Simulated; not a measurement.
# How many bands does the GW gap of SnO2 (2H monolayer) need?

Aim: see how the G0W0 gap of SnO2 (2H monolayer) on PBEsol moves with empty bands and screening cutoff, and what each rung costs.

Program: an electronic-structure code. Level of theory: G0W0 on PBEsol, plane waves, PAW; PAW set soft_1. Results are calculated unless marked as measured.

Most raw output is cut from this account.

## 1. The structure

The cell holds 3 atoms: 1 Sn and 2 O. Its edges and angles: a = 3.063 Å, b = 3.063 Å, c = 28.100 Å, α = 90.0°, β = 90.0°, γ = 120.0°. Vacuum lies along c.

The structure was relaxed with PBEsol. The runs that relaxed it are not among those shown. The Coulomb interaction is cut off across the vacuum.

## 2. 72 empty bands, screening to 27 eV

G0W0 replaces the xc potential by the self-energy, built once from these orbitals. Only a window of levels is corrected, while the sums run over the empty bands that the input names. This step takes PAW set soft_1 files.

input.yaml reads:

```yaml
crystal:
  lattice:
    - [3.0633657874, 0.0, 0.0]
    - [-1.5316828937, 2.652952593, 0.0]
    - [0.0, 0.0, 28.1]
  atoms:
    - { symbol: Sn, position: [0.3333333333, 0.6666666667, 0.5] }
    - { symbol: O, position: [0.6666666667, 0.3333333333, 0.5434533073] }
    - { symbol: O, position: [0.6666666667, 0.3333333333, 0.4565466927] }
  periodic: [true, true, false]
kpoints:
  mp_grid: { grid: [6, 6, 1] }
hamiltonian:
  xc: pbesol
  pseudopotentials: { kind: paw, paw: { folder: soft_1 }, xc_functional: pbe }
scf:
  occupations: { method: fixed }
gw:
  n_empty_bands: 72
  ecut_chi: 27.0
  qp_bands: [v2, c2]
  qp_kpoints: band_edges
  screening: { model: contour_deformation }
```

On the command line:

```bash
dft run input.yaml --threads 8 --pin off --max-ram 17510MiB --backend cpu --events-out ev --progress --plain --runs-dir out
```

Wall time 5.6 s (8 threads of Arm Neoverse V2, shared host); peak memory 0.88 GiB; 39 s of CPU time.

Numbers from this step:

```yaml
bands_summed: 85
plane_waves_in_the_screening_matrix: 89
q_points_in_the_mesh: 36
g0w0_gap_on_the_mesh: 2.834 eV
k_of_the_valence_top: 0.3333, 0.3333, 0
k_of_the_conduction_bottom: 0, 0, 0
starting_gap_on_the_mesh: 0.6913 eV
z_at_the_valence_top: 0.7139
z_at_the_conduction_bottom: 0.7629
least_direct_g0w0_gap_on_the_computed_points: 3.423 eV
```

The gap on the mesh goes from 0.69 eV to 2.83 eV, a correction of +2.14 eV. Between the two edge states, bare exchange in place of the xc potential would open the gap by 8.45 eV, and correlation takes back 6.31 eV.

## 3. 205 empty bands, screening to 54 eV

Another rung: the empty bands reach about as high as the screening cutoff, so the two stay in balance.

input.yaml: that of step 2 with these lines changed.

```diff
@@ -18,4 +18,4 @@
 gw:
-  n_empty_bands: 72
-  ecut_chi: 27.0
+  n_empty_bands: 205
+  ecut_chi: 54.0
   qp_bands: [v2, c2]
```

Run time: 20 s. Hardware: 8 threads; peak memory 2.2 GiB; 2.5 min of CPU time.

This step gave:

```yaml
bands_summed: 218
plane_waves_in_the_screening_matrix: 195
q_points_in_the_mesh: 36
g0w0_gap_on_the_mesh: 2.521 eV
k_of_the_valence_top: 0.3333, 0.3333, 0
k_of_the_conduction_bottom: 0, 0, 0
starting_gap_on_the_mesh: 0.6913 eV
z_at_the_valence_top: 0.6996
z_at_the_conduction_bottom: 0.7515
least_direct_g0w0_gap_on_the_computed_points: 3.162 eV
```

Against the run with 6×6×1 mesh, 72 empty bands, screening to 27 eV, PAW set soft_1 files, the gap moves by −0.31 eV.

## 4. 442 empty bands, screening to 90 eV

input.yaml: that of step 3 with these lines changed.

```diff
@@ -17,5 +17,6 @@
   occupations: { method: fixed }
+  convergence: { dr2_threshold: 1.0e-10 }
 gw:
-  n_empty_bands: 205
-  ecut_chi: 54.0
+  n_empty_bands: 442
+  ecut_chi: 90.0
   qp_bands: [v2, c2]
```

The job ended after 1.8 min (8 threads; peak memory 5.5 GiB; 13 min of CPU time).

This step gave:

| Property | Result |
| --- | --- |
| bands summed | 455 |
| plane waves in the screening matrix | 457 |
| G0W0 gap on the mesh | 2.496 eV |
| k of the valence top | 0.3333, 0.3333, 0 |
| k of the conduction bottom | 0, 0, 0 |
| starting gap on the mesh | 0.6913 eV |
| least direct G0W0 gap on the computed points | 3.240 eV |

Against the run with 6×6×1 mesh, 205 empty bands, screening to 54 eV, PAW set soft_1 files, the gap moves by −0.03 eV.

## 5. 813 empty bands, screening to 135 eV

input.yaml: that of step 4 with these lines changed.

```diff
@@ -17,6 +17,5 @@
   occupations: { method: fixed }
-  convergence: { dr2_threshold: 1.0e-10 }
 gw:
-  n_empty_bands: 442
-  ecut_chi: 90.0
+  n_empty_bands: 813
+  ecut_chi: 135.0
   qp_bands: [v2, c2]
```

Elapsed: 7.5 min, on 8 threads; peak memory 13 GiB.

Numbers from this step:

```
bands summed                                 : 826
plane waves in the screening matrix          : 779
G0W0 gap on the mesh                         : 2.564 eV
k of the valence top                         : 0.3333, 0.3333, 0
k of the conduction bottom                   : 0, 0, 0
starting gap on the mesh                     : 0.6913 eV
least direct G0W0 gap on the computed points : 3.292 eV
```

Against the run with 6×6×1 mesh, 442 empty bands, screening to 90 eV, PAW set soft_1 files, the gap moves by +0.07 eV.

## 6. Changing the k mesh: 3×3×1 mesh, 205 empty bands, screening to 54 eV, PAW set soft_1 files

Only the mesh changes. It samples the long-range screening, which converges on its own terms. Bands and cutoff differ from the step before, so it is read against an earlier run that matches them.

input.yaml: that of step 5 with these lines changed.

```diff
@@ -11,3 +11,3 @@
 kpoints:
-  mp_grid: { grid: [6, 6, 1] }
+  mp_grid: { grid: [3, 3, 1] }
 hamiltonian:
@@ -18,4 +18,4 @@
 gw:
-  n_empty_bands: 813
-  ecut_chi: 135.0
+  n_empty_bands: 205
+  ecut_chi: 54.0
   qp_bands: [v2, c2]
```

Wall time 6.3 s (8 threads); peak memory 1.1 GiB.

This step gave:

| Item | Value |
| --- | --- |
| bands summed | 218 |
| plane waves in the screening matrix | 195 |
| G0W0 gap on the mesh | 1.825 eV |
| k of the valence top | 0.3333, 0.3333, 0 |
| k of the conduction bottom | 0, 0, 0 |
| starting gap on the mesh | 0.6591 eV |
| least direct G0W0 gap on the computed points | 2.530 eV |

Against the run with 6×6×1 mesh, 205 empty bands, screening to 54 eV, PAW set soft_1 files, the gap moves by −0.70 eV, while the start moved by −0.03 eV.

## 7. Changing the k mesh: 9×9×1 mesh, 205 empty bands, screening to 54 eV, PAW set soft_1 files

input.yaml: that of step 6 with these lines changed.

```diff
@@ -11,3 +11,3 @@
 kpoints:
-  mp_grid: { grid: [3, 3, 1] }
+  mp_grid: { grid: [9, 9, 1] }
 hamiltonian:
```

The job ended after 67 s (8 threads; peak memory 2.3 GiB).

This step gave:

```
bands summed                                 : 218
plane waves in the screening matrix          : 195
G0W0 gap on the mesh                         : 2.605 eV
k of the valence top                         : 0.3333, 0.3333, 0
k of the conduction bottom                   : 0, 0, 0
starting gap on the mesh                     : 0.6922 eV
least direct G0W0 gap on the computed points : 3.246 eV
```

Against the run with 3×3×1 mesh, 205 empty bands, screening to 54 eV, PAW set soft_1 files, the gap moves by +0.78 eV, while the start moved by +0.03 eV.

## 8. Convergence and cost

Times are wall times on 8 threads of Arm Neoverse V2, shared host, good to a factor of about two.

```csv
mesh,files,frequency,bands summed,cutoff (eV),start (eV),G0W0 (eV),time,host memory (GiB)
6×6×1,PAW set soft_1,contour deformation,85,27,0.691,2.834,5.6 s,0.88
6×6×1,PAW set soft_1,contour deformation,218,54,0.691,2.521,20 s,2.2
6×6×1,PAW set soft_1,contour deformation,455,90,0.691,2.496,1.8 min,5.5
6×6×1,PAW set soft_1,contour deformation,826,135,0.691,2.564,7.5 min,13
3×3×1,PAW set soft_1,contour deformation,218,54,0.659,1.825,6.3 s,1.1
9×9×1,PAW set soft_1,contour deformation,218,54,0.692,2.605,67 s,2.3
```

How the two edges are built up, in eV (the quasiparticle level is the starting level plus Σx plus Σc less Vxc):

```csv
run,edge,start,Σx,Σc,Vxc,Z,QP
85 bands,valence top,-8.51,-26.43,4.65,-20.86,0.71,-9.42
85 bands,conduction bottom,-7.82,-14.23,-1.65,-17.11,0.76,-6.58
218 bands,valence top,-8.51,-26.43,4.89,-20.86,0.70,-9.18
218 bands,conduction bottom,-7.82,-14.23,-1.73,-17.11,0.75,-6.66
455 bands,valence top,-8.51,-26.43,4.80,-20.86,0.69,-9.27
455 bands,conduction bottom,-7.82,-14.23,-1.84,-17.11,0.74,-6.78
826 bands,valence top,-8.51,-26.43,4.64,-20.86,0.69,-9.44
826 bands,conduction bottom,-7.82,-14.23,-1.94,-17.11,0.74,-6.87
```

## 9. Summary of results

| Property | Result |
| --- | --- |
| 85 bands, 27 eV | 2.834 eV |
| 218 bands, 54 eV | 2.521 eV |
| 455 bands, 90 eV | 2.496 eV |
| 826 bands, 135 eV | 2.564 eV |
| mesh and start | 6×6×1, PBEsol |

In words: From 85 to 826 bands the gap moves by −0.27 eV while the time grows 80-fold. Σc changes by −0.02 eV at the valence top and −0.29 eV at the conduction bottom, so the conduction edge carries most of the change. The gap turns back along the series, so no limit is drawn from it. On the 3×3×1 mesh in place of 6×6×1 the gap differs by −0.70 eV, of which −0.03 eV is already in the start. On the 9×9×1 mesh in place of 6×6×1 the gap differs by +0.08 eV, of which +0.001 eV is already in the start. The mesh in the plane is coarse for a sheet; gap and any exciton binding can still move on denser ones. The many-body steps are scalar-relativistic: spin-orbit coupling is not in them.

[Paths, hosts, dates, memory and timing lines, banners, echoed tables and standing remarks are left out of the program output.]

[Logs are printed without paths, hosts, clocks, repeated set-up lines and the standing remarks that a program may print on its own settings, such as how far it seeks lower states.]

[Runs of the session that timed out or met a known fault of the program may be left out.]

[Cells called generated may have been cut or substituted from an entry of the Crystallography Open Database or the Materials Project.]

[Hosts, paths, dates, database ids (printed as entryN), source tags and the programs' standing remarks are cut or masked in the printed files.]
